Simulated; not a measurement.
# Dielectric function and optical constants of ZnH2S2 (model structure)

Aim: the dielectric function of ZnH2S2 (model structure), and the optical constants that follow from it. The cell was made here by substitution or stacking, whether or not such a phase is known. It was built so: All Mn replaced by Zn and O replaced by S in the P-3m1 structure of MnH2O2.

Calculated with an electronic-structure code; DFT, PBE, plane-wave PAW, default files, scalar-relativistic, independent-particle optical response without local fields.

Most raw output is cut from this account.

**1. Set-up**

Symmetry: P-3m1, No. 164, trigonal system. Conventional cell: a = 3.786 Å, b = 3.786 Å, c = 5.219 Å, α = 90.00°, β = 90.00°, γ = 120.00°. Zn has 6 S at 2.48 Å nearest. S has 1 H at 1.15 Å and 3 Zn at 2.48 Å nearest. Nearest to H lie 1 S at 1.15 Å. All Mn replaced by Zn and O replaced by S in the P-3m1 structure of MnH2O2. Farther neighbours and most contacts between anions are not listed.

**2. Relaxation**

Spectra hang on bond lengths, so the cell is first brought to its minimum.

This step: DFT, PBE, plane-wave PAW, default files, scalar-relativistic, relaxation.

The input, input.yaml:

```yaml
crystal:
  lattice:
    - [3.78581081, 0.0, 0.0]
    - [-1.89290541, 3.27860834, 0.0]
    - [0.0, 0.0, 5.21859459]
  atoms:
    - { symbol: Zn, position: [0.0, 0.0, 0.0] }
    - { symbol: S, position: [0.66666667, 0.33333333, 0.774] }
    - { symbol: S, position: [0.33333333, 0.66666667, 0.226] }
    - { symbol: H, position: [0.66666667, 0.33333333, 0.554] }
    - { symbol: H, position: [0.33333333, 0.66666667, 0.446] }
kpoints:
  mp_grid: { grid: [7, 7, 5] }
scf:
  occupations: { method: fermi_dirac, width: 0.05 }
hamiltonian:
  xc: pbe
  pseudopotentials: { kind: paw }
output:
  forces: true
  stress: true
relax:
  f_tol: 0.02
  max_steps: 50
  cell: {}
```

The run is started by

```
$ dft run input.yaml --threads 2 --pin off --max-ram 5120MiB --backend cpu --events-out ev --progress --plain --runs-dir out
```

Run time: 18 s. Hardware: 2 threads of Arm Neoverse V1, shared host; peak memory 0.38 GiB.

Relaxation path:

```
step  energy less that of the first step (eV)  largest force component (eV/Å)  pressure (GPa)  volume (Å³)
   1                                   0.0000                          8.6979           22.78        64.77
   2                                  -1.3438                          3.2385            8.80        70.86
   3                                  -1.6656                          1.0996            2.05        74.98
   4                                  -1.6872                          0.3055            0.64        80.15
   5                                  -1.7141                          0.0272           -0.03        78.94
   6                                  -1.7153                          0.0283           -0.07        79.20
   7                                  -1.7156                          0.0101           -0.02        79.52
  8*                                  -1.7336                          0.0076            0.15        79.52
   9                                  -1.7357                          0.0080            0.19        80.59
  10                                  -1.7363                          0.0180            0.13        82.02
  11                                  -1.7361                          0.0300           -0.06        82.49
  12                                  -1.7361                          0.0009            0.00        82.76
 13*                                  -1.7378                          0.0007            0.00        82.76
```

Relaxation steps marked * repeat the geometry before them on a plane-wave basis chosen anew for their cell, so energy and pressure can jump there.

Forces are held to the 12 operations that the run works with; a distortion that breaks them can't arise in this run.

```csv
cell as run,before,after,change
a (Å),3.786,3.902,+3.1 %
b (Å),3.786,3.902,+3.1 %
c (Å),5.219,6.275,+20.2 %
volume (Å³/atom),12.95,16.55,+27.8 %
```

The atoms that moved most (Å, as changes of fractional coordinates times the final cell):

```csv
atom,dx,dy,dz,length
H5,0.000,0.000,-0.242,0.242
H4,0.000,0.000,0.242,0.242
S3,0.000,0.000,-0.219,0.219
S2,0.000,0.000,0.219,0.219
```

The relaxed structure:

```cif
data_structure
_symmetry_space_group_name_H-M 'P 1'
_symmetry_Int_Tables_number 1
_cell_length_a 3.9024
_cell_length_b 3.9024
_cell_length_c 6.2747
_cell_angle_alpha 90.000
_cell_angle_beta 90.000
_cell_angle_gamma 120.000
_cell_volume 82.76
loop_
_atom_site_label
_atom_site_type_symbol
_atom_site_fract_x
_atom_site_fract_y
_atom_site_fract_z
_atom_site_occupancy
Zn1 Zn 0.00000 0.00000 0.00000 1
S2 S 0.66667 0.33333 0.80885 1
S3 S 0.33333 0.66667 0.19115 1
H4 H 0.66667 0.33333 0.59262 1
H5 H 0.33333 0.66667 0.40738 1
```

The relaxation ends with a largest force component of 7.2e-4 eV/Å and a pressure of 0.00 GPa.

**3. Ground state and bands**

First the ground state: is it a metal or has it a gap?

This step: DFT, PBE, plane-wave PAW, default files, scalar-relativistic, ground state.

The input, input.yaml:

```yaml
crystal:
  lattice:
    - [3.9024483996, 3.0e-09, 0.0]
    - [-1.9512242024, 3.3796194495, 0.0]
    - [0.0, 0.0, 6.2746544598]
  atoms:
    - { symbol: Zn, position: [0.0, 0.0, 0.0] }
    - { symbol: S, position: [0.6666666667, 0.3333333333, 0.8088451515] }
    - { symbol: S, position: [0.3333333333, 0.6666666667, 0.1911548485] }
    - { symbol: H, position: [0.6666666667, 0.3333333333, 0.5926165999] }
    - { symbol: H, position: [0.3333333333, 0.6666666667, 0.4073834001] }
kpoints:
  mp_grid: { grid: [7, 7, 4] }
  band_path:
    path:
      - [[0.0, 0.0, 0.0], [0.5, 0.0, 0.0], [0.33333333, 0.33333333, 0.0], [0.0, 0.0, 0.0], [0.0, 0.0, 0.5], [0.5, 0.0, 0.5], [0.33333333, 0.33333333, 0.5], [0.0, 0.0, 0.5]]
      - [[0.5, 0.0, 0.5], [0.5, 0.0, 0.0]]
      - [[0.33333333, 0.33333333, 0.0], [0.33333333, 0.33333333, 0.5]]
    npoints: 7
scf:
  occupations: { method: fermi_dirac, width: 0.05 }
  n_extra_bands: 9
hamiltonian:
  xc: pbe
  pseudopotentials: { kind: paw }
output:
  forces: true
  stress: true
  populations: true
  write_bands: true
  write_density: true
  write_potential: true
  elf: true
  volumetric_format: npy
```

Run time: 3.6 s. Hardware: 2 threads; peak memory 0.36 GiB.

This step gave:

- free energy: -5156.1769 eV
- Fermi energy: 4.287 eV
- gap by band count: 2.237 eV
- electrons: 26
- symmetry operations: 12
- pressure: -0.003605 GPa
- gap on the k-mesh: 2.237 eV
- volume: 82.76 Å³
- gap on the path: 2.233 eV
- least direct gap on the path: 2.651 eV

There is a gap, 2.23 eV on the path, so no carriers' term is needed. The cell is left with a pressure of 0.0 GPa after its relaxation.

The electronic bands at the labelled points (eV, zero at the Fermi level; v1 is the highest filled band, c1 the lowest empty one):

| point | v4 | v3 | v2 | v1 | c1 | c2 | c3 | c4 |
| --- | --- | --- | --- | --- | --- | --- | --- | --- |
| Γ | -1.74 | -1.74 | -1.61 | -1.61 | 1.04 | 2.22 | 4.22 | 5.46 |
| 0.57 of the way | -4.19 | -2.92 | -2.90 | -1.20 | 2.40 | 3.02 | 4.47 | 5.52 |
| M | -4.22 | -3.78 | -3.38 | -1.20 | 1.80 | 3.48 | 4.57 | 5.61 |
| 0.43 of the way | -4.76 | -3.62 | -3.25 | -1.73 | 2.30 | 3.89 | 4.45 | 5.52 |
| K | -5.86 | -3.01 | -2.98 | -2.98 | 2.79 | 4.48 | 4.48 | 5.53 |
| 0.57 of the way | -3.89 | -3.33 | -1.87 | -1.67 | 2.78 | 3.15 | 3.74 | 5.73 |
| Γ | -1.74 | -1.74 | -1.61 | -1.61 | 1.04 | 2.22 | 4.22 | 5.46 |
| 0.43 of the way | -1.76 | -1.76 | -1.58 | -1.58 | 1.48 | 2.34 | 4.10 | 5.37 |
| A | -1.78 | -1.78 | -1.55 | -1.55 | 2.40 | 2.57 | 3.98 | 4.27 |
| 0.43 of the way | -3.45 | -2.57 | -2.31 | -1.31 | 2.48 | 3.60 | 3.96 | 4.33 |
| L | -3.99 | -3.52 | -3.30 | -1.35 | 1.94 | 3.13 | 3.67 | 4.96 |
| 0.43 of the way | -4.73 | -3.44 | -2.92 | -1.73 | 2.42 | 3.22 | 3.73 | 5.57 |
| H | -5.79 | -3.24 | -2.50 | -2.50 | 3.32 | 3.32 | 3.44 | 6.08 |
| 0.43 of the way | -4.40 | -3.49 | -2.04 | -1.92 | 2.62 | 3.39 | 4.15 | 4.98 |
| A | -1.78 | -1.78 | -1.55 | -1.55 | 2.40 | 2.57 | 3.98 | 4.27 |
| jump to L | -3.99 | -3.52 | -3.30 | -1.35 | 1.94 | 3.13 | 3.67 | 4.96 |
| 0.43 of the way | -4.15 | -3.55 | -3.33 | -1.29 | 1.77 | 3.41 | 4.02 | 5.35 |
| M | -4.22 | -3.78 | -3.38 | -1.20 | 1.80 | 3.48 | 4.57 | 5.61 |
| jump to K | -5.86 | -3.01 | -2.98 | -2.98 | 2.79 | 4.48 | 4.48 | 5.53 |
| 0.43 of the way | -5.83 | -3.10 | -2.80 | -2.80 | 3.03 | 3.97 | 3.97 | 5.66 |
| H | -5.79 | -3.24 | -2.50 | -2.50 | 3.32 | 3.32 | 3.44 | 6.08 |

Valence density in the ac plane at fractional y = 0.333, with atoms of S and H within 0.2 Å of it. It is the smooth field of the valence electrons, not physical close to the nuclei.

Ten even steps from '_' (0.0 e/Å³) to '@' (1.5 e/Å³), each cell a mean:
```
........__....::::--::::....
..________..::==++++++==--..
..______..::--****++**##==::
..________::==##++::==##++--
..________..==**++::==**++::
__________..::++**####**--..
____________..==**%%##++::..
____________..::**@@##--..__
______________::++@@##--..__
______________..::==--..____
________________......______
____________________________
____________________________
____________________________
____________________________
__......____________________
....::....__________________
..::::::....________________
..::::::....________________
....::::..__________________
..........__________________
..........________..________
```
Atoms in or near the plane, at fractional coordinates: S at (0.67, 0.81), H at (0.67, 0.59).

ELF in the ac plane at fractional y = 0.333, with atoms of S and H within 0.2 Å of it. It is the smooth field of the valence electrons, not physical close to the nuclei.

Ten even steps from '_' (0.01) to '@' (1.00), each cell a mean:
```
..........::==**********++--
::........==##%%######%%##++
==::....--##%%%%**--++%%%%%%
++::....==##%%%%==__::##%%%%
++::__..==##%%##--__::**%%%%
==..__..--**####**++++**##**
--..____::==**##%%%%%%##**++
..______..--++%%@@@@@@%%**==
__________::++%%@@@@@@@@**--
____________--%%@@@@@@@@++..
____________..**@@@@@@##::__
____....______..--++==..____
__..::::..__________________
..::--::::..________________
--======--::..____________..
++++****++--::__________..--
**######**++--__________::==
####%%%%##++--..________::==
**######**==::__________..--
====++++==--..__________..::
..::::::::..______________..
..............::::----::....
```
Atoms in or near the plane, at fractional coordinates: S at (0.67, 0.81), H at (0.67, 0.59).

**4. Spectrum**

With the density converged, the vertical transitions are summed over the zone.

This step: DFT, PBE, plane-wave PAW, default files, scalar-relativistic, independent-particle optical response without local fields.

input.yaml, the sections that differ from step 3:

```yaml
kpoints:
  mp_grid: { grid: [7, 7, 4] }
scf:
  occupations: { method: fixed }
output:
  optics:
    e_range: [0, 30]
    de: 0.05
    sigma: 0.1
    nscf_kmesh: { grid: [7, 7, 4] }
    bands: auto
# crystal, hamiltonian: as in step 3
```

Wall time 99 s (2 threads); peak memory 0.75 GiB.

This step gave:

- electronic dielectric constant ε∞, mean over x, y and z (by symmetry where fewer were run): 5.050
- absorption onset, first axis (α over 10⁴ cm⁻¹, or the direct gap if that lies higher): 2.654 eV
- main peak of Im epsilon, first axis: 5.144 eV
- centre of weight of the strongest loss peak in the window: 18.37 eV
- photocurrent from vertical transitions in a film 500 nm thick on a perfect mirror (two passes), AM1.5G, no front reflection, all carriers collected: 4.258 mA/cm²
- least direct gap on the mesh: 2.651 eV
- bands summed: 65
- spectra valid up to: 36.38 eV
- program's estimate of the k-sum error in Im epsilon: 0.05 %
- electrons in the f-sum: 16.12

The Im ε has structure finer than the step of the table below, so its rows give means over 1 eV, whole bins alone (the curve runs from 0 to 30 eV). Peaks (eV: height): E ∥ x or y 5.2: 14.2, 7.0: 6.76; E ∥ z 6.2: 9.63, 7.7: 9.81.

Table of Im ε by photon energy; means over each step:

```
photon energy (eV)  E ∥ x or y   E ∥ z
                 2      1.6e-4       0
                 3        1.04  0.0363
                 4        3.50   0.493
                 5        8.27    4.86
                 6        4.99    8.34
                 7        5.87    6.25
                 8        3.82    7.85
                 9        3.67    4.23
                10        2.80    4.30
                11        2.01    3.39
                12        1.68    1.88
                13        1.97   0.908
                14       0.985   0.632
                15       0.768   0.455
                16       0.629   0.417
                17       0.558   0.303
                18       0.449   0.261
                19       0.331   0.203
                20       0.297   0.137
                21       0.210   0.129
                22       0.186   0.124
                23       0.161  0.0885
                24       0.137  0.0769
                25       0.129  0.0896
                26       0.110  0.0695
                27      0.0907  0.0707
                28      0.0867  0.0822
                29      0.0861  0.0737
```

The Re ε by photon energy:

```
photon energy (eV)  E ∥ x or y    E ∥ z
                 0        5.15     4.84
                 1        5.30     4.93
                 2        5.85     5.22
                 3        7.44     5.91
                 4        8.70     7.42
                 5        9.43     12.4
                 6        2.82     5.23
                 7       0.770     5.45
                 8      -0.136    -1.25
                 9       0.190   -1.000
                10      -0.756    -1.24
                11      -0.405    -2.10
                12      -0.217    -2.28
                13      -0.744    -1.29
                14      -0.654   -0.845
                15      -0.316   -0.476
                16     -0.0362   -0.228
                17     -0.0738  -0.0966
                18      0.0734   0.0894
                19       0.192    0.123
                20       0.252    0.276
                21       0.359    0.374
                22       0.426    0.421
                23       0.483    0.482
                24       0.527    0.565
                25       0.580    0.589
                26       0.609    0.627
                27       0.652    0.673
                28       0.687    0.691
                29       0.720    0.723
                30       0.735    0.735
```

The reflectivity at normal incidence has structure finer than the step of the table below, so its rows give means over 1 eV, whole bins alone (the curve runs from 0 to 30 eV). Peaks (eV: height): E ∥ x or y 5.2: 45.6, 7.1: 34.9, 10.2: 31.5, 13.9: 38.1, 16.9: 23.4; E ∥ z 6.3: 37.4, 8.2: 43.3, 12.6: 59.0.

The reflectivity at normal incidence by photon energy; means over each step:

```
photon energy (eV)  E ∥ x or y (%)  E ∥ z (%)
                 1            15.6       14.4
                 2            17.4       15.3
                 3            21.5       17.5
                 4            26.1       21.7
                 5            35.2       30.9
                 6            24.8       34.1
                 7            31.5       27.5
                 8            26.9       41.4
                 9            27.3       33.6
                10            29.7       35.1
                11            26.3       42.3
                12            21.5       53.4
                13            28.3       55.1
                14            34.2       52.0
                15            27.3       46.4
                16            20.5       36.7
                17            19.8       32.9
                18            16.6       21.6
                19            12.9       18.3
                20            9.75       10.1
                21            7.03       6.17
                22            4.67       4.70
                23            3.49       3.36
                24            2.62       2.17
                25            1.99       1.79
                26            1.65       1.38
                27            1.20      1.000
                28           0.947      0.860
                29           0.745      0.703
```

(Part 1 of 2 ends here.)

[Logs are printed without paths, hosts, clocks, repeated set-up lines and the standing remarks that a program may print on its own settings, such as how far it seeks lower states.]

[Hosts, paths, dates, database ids (printed as entryN), source tags and the programs' standing remarks are cut or masked in the printed files.]
